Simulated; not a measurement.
# linear C chain: period, moment and channels by functional, part 2 of 2

Wanted: the relaxed geometry and the open channels of the linear C chain, by several methods.

DFT PBE, plane waves, PAW; relaxation of a chain's period (the session's first sound run).

So far. Step 11 (Relaxing the period, cutoff 1115.67 eV): The cell's length comes to 1.282 Å, -0.0 % against the first run, with no moment. Step 12 (The relaxed wire): The cell's length comes to 1.283 Å, -0.0 % against the first run, with spin left out.

### Step 14. Two-component spinors

This step: DFT PBE, plane waves, fully relativistic PAW; channels of a perfect chain with spin-orbit coupling.

Spin-orbit coupling mixes the spins and splits bands that cross or touch without it, so it can open or close channels. Fully relativistic datasets take the place of the scalar ones. The window is narrow, since spinor matrices are twice as large.

Input file input.yaml:

```yaml
crystal:
  lattice:
    - [7.5, 0.0, 0.0]
    - [0.0, 7.5, 0.0]
    - [0.0, 0.0, 1.2825155507]
  atoms:
    - { symbol: C, position: [0.5, 0.5, 0.0] }
kpoints:
  mp_grid: { grid: [1, 1, 63] }
  band_path: { path: ["Γ", Z], npoints: 60 }
scf:
  occupations: { method: fermi_dirac, width: 0.05 }
hamiltonian:
  xc: pbe
  pseudopotentials: { kind: paw_fr }
output:
  transmission:
    e_range: [-0.42, 0.42]
    de: 0.035
    kmesh: [1, 1]
    reduced_basis: false
    leads: [[0, 0]]
magnetization:
  noncollinear: true
  spin_orbit: true
```

The run is started by

```bash
$ dft run input.yaml --threads 4 --pin off --max-ram 8192MiB --backend cpu --events-out ev --progress --plain --runs-dir out
```

Wall time 2.6 min (4 threads of Arm Neoverse V1, shared host); peak memory 4.1 GiB; 9.5 min of CPU time.

Numbers from this step:

```
energy at zero smearing                                    : -249.9582 eV
channels at the energy nearest the Fermi level, both spins : 4
```

The open channels of the lead, both spins stays at 4 for energy from -0.42 to 0.42 eV.

The slowest values at each energy, most degenerate partners merged, listed up to 1.5 1/Å. Table of Im kz of the slowest decaying states by energy, zero at the Fermi level:

| energy (eV) | decay 1 (Å⁻¹) | decay 2 (Å⁻¹) | decay 3 (Å⁻¹) | decay 4 (Å⁻¹) |
| --- | --- | --- | --- | --- |
| -0.420 | 0.867 | 1.09 | 1.32 | 1.37 |
| -0.385 | 0.867 | 1.08 | 1.31 | 1.37 |
| -0.350 | 0.866 | 1.08 | 1.31 | 1.36 |
| -0.280 | 0.866 | 1.07 | 1.30 | 1.36 |
| -0.245 | 0.865 | 1.07 | 1.30 | 1.35 |
| -0.210 | 0.865 | 1.06 | 1.30 | 1.35 |
| -0.175 | 0.865 | 1.06 | 1.29 | 1.35 |
| -0.140 | 0.864 | 1.05 | 1.29 | 1.34 |
| -0.070 | 0.864 | 1.04 | 1.28 | 1.33 |
| -0.035 | 0.863 | 1.04 | 1.28 | 1.33 |
| 0.000 | 0.863 | 1.04 | 1.27 | 1.33 |
| 0.035 | 0.862 | 1.03 | 1.27 | 1.32 |
| 0.070 | 0.862 | 1.03 | 1.27 | 1.32 |
| 0.140 | 0.861 | 1.02 | 1.26 | 1.31 |
| 0.175 | 0.861 | 1.01 | 1.26 | 1.31 |
| 0.210 | 0.860 | 1.01 | 1.25 | 1.31 |
| 0.245 | 0.860 | 1.00 | 1.25 | 1.30 |
| 0.280 | 0.859 | 0.998 | 1.25 | 1.30 |
| 0.350 | 0.858 | 0.989 | 1.24 | 1.29 |
| 0.385 | 0.857 | 0.984 | 1.23 | 1.29 |
| 0.420 | 0.857 | 0.979 | 1.23 | 1.29 |

Electronic bands along the path, in eV, zero at the Fermi level:

| point | band 3 | band 4 | band 5 | band 6 | band 7 | band 8 | band 9 | band 10 |
| --- | --- | --- | --- | --- | --- | --- | --- | --- |
| Γ | -5.43 | -5.43 | -5.43 | -5.43 | 3.95 | 3.95 | 6.19 | 6.19 |
| halfway | -0.11 | -0.11 | -0.11 | -0.11 | 9.20 | 9.20 | 11.90 | 11.90 |
| Z | 8.47 | 8.47 | 11.03 | 11.03 | 11.04 | 11.04 | 22.74 | 22.74 |

At the computed energy nearest the Fermi level there are 4 spinor channels, and the thermal average gives 2.00 G₀.

### Step 15. A varied input

This step: DFT PBE, plane waves, PAW; channels and complex bands of a perfect chain; changed: scf.n_extra_bands = 0, scf.occupations = {"method": "fermi_dirac", "width": 0.3}, scf.max_iter = 60.

The input of the run on the perfect lead (PBE) is made doubtful on purpose. The ELF is not written this time.

input.yaml, the sections that differ from step 14:

```yaml
scf:
  occupations: { method: fermi_dirac, width: 0.3 }
  n_extra_bands: 0
  max_iter: 60
hamiltonian:
  xc: pbe
output:
  transmission:
    e_range: [-2, 2]
    de: 0.035
    kmesh: [1, 1]
    reduced_basis: true
    leads: [[0, 0]]
  dos: { projected: true, e_range: [-6, 4] }
  write_potential: true
  write_density: true
  volumetric_format: npy
# crystal, kpoints: as in step 14
# magnetization: removed
```

It took 0.04 s on 4 threads; peak memory 0.06 GiB.

The input was rejected at the start.

The program's message: “Error: inconsistent input (scf.n_extra_bands, scf.occupations.method): n_bands = 2 leaves no empty band above the 2 bands per channel that the deck's 4 electrons occupy, and the occupations search for …”

The change that led to it: scf.n_extra_bands = 0 and scf.occupations = {"method": "fermi_dirac", "width": 0.3}.

### Step 16. A repeat with changed settings

This step: DFT PBE, plane waves, PAW; channels and complex bands of a perfect chain; changed: output.transmission.bias = [0.5], scf.max_iter = 50.

input.yaml, the sections that differ from step 15:

```yaml
scf:
  occupations: { method: fermi_dirac, width: 0.05 }
  max_iter: 50
output:
  transmission:
    e_range: [-2, 2]
    de: 0.035
    kmesh: [1, 1]
    reduced_basis: true
    leads: [[0, 0]]
    bias: [0.5]
  dos: { projected: true, e_range: [-6, 4] }
  write_potential: true
  write_density: true
  volumetric_format: npy
# crystal, kpoints, hamiltonian: as in step 15
```

Run time: 0.01 s. Hardware: 4 threads; peak memory 0.05 GiB.

The input was rejected at the start.

The program's message: “Error: YAML parse error: error: line 23 column 5: unknown field `bias`, expected one of leads, temperature, e_range, de, kmesh, mesh_tolerance, kpoints, reduced_basis”

The change that led to it: output.transmission.bias = [0.5].

### Step 17. Results

```json
{"cell length, PBE": "1.283 Å", "cell length, r2SCAN": "1.275 Å", "cell length, RPBE": "1.287 Å", "cell length, PBEsol": "1.281 Å", "cell length, PBE, NC files": "1.282 Å", "cell length, PBE, no spin": "1.283 Å", "conductance, PBE": "2.00 G₀", "conductance, r2SCAN": "2.00 G₀", "conductance, RPBE": "2.00 G₀", "conductance, PBEsol": "2.00 G₀", "conductance, with spin-orbit coupling": "2.00 G₀"}
```

Under PBE the cell's length is 1.28 Å, no moment survives, and it is a metal with 2 channels a spin next to the Fermi level, 2.00 G₀ at 300 K. The cell's length spans 0.9 % over the functionals, shortest under r2SCAN and longest under RPBE. A perfect wire passes every open channel, so the conductance counts half a G₀ for each forward-moving state at the Fermi level, spin by spin. Transport is coherent and elastic here: the atoms are frozen, so scattering by vibrations plays no part. The lead's cell of one atom keeps the chain straight and evenly spaced; a zigzag or dimerised form may lie lower.

[Logs are printed without paths, hosts, clocks, repeated set-up lines and the standing remarks that a program may print on its own settings, such as how far it seeks lower states.]

[Hosts, paths, dates, database ids (printed as entryN), source tags and the programs' standing remarks are cut or masked in the printed files.]
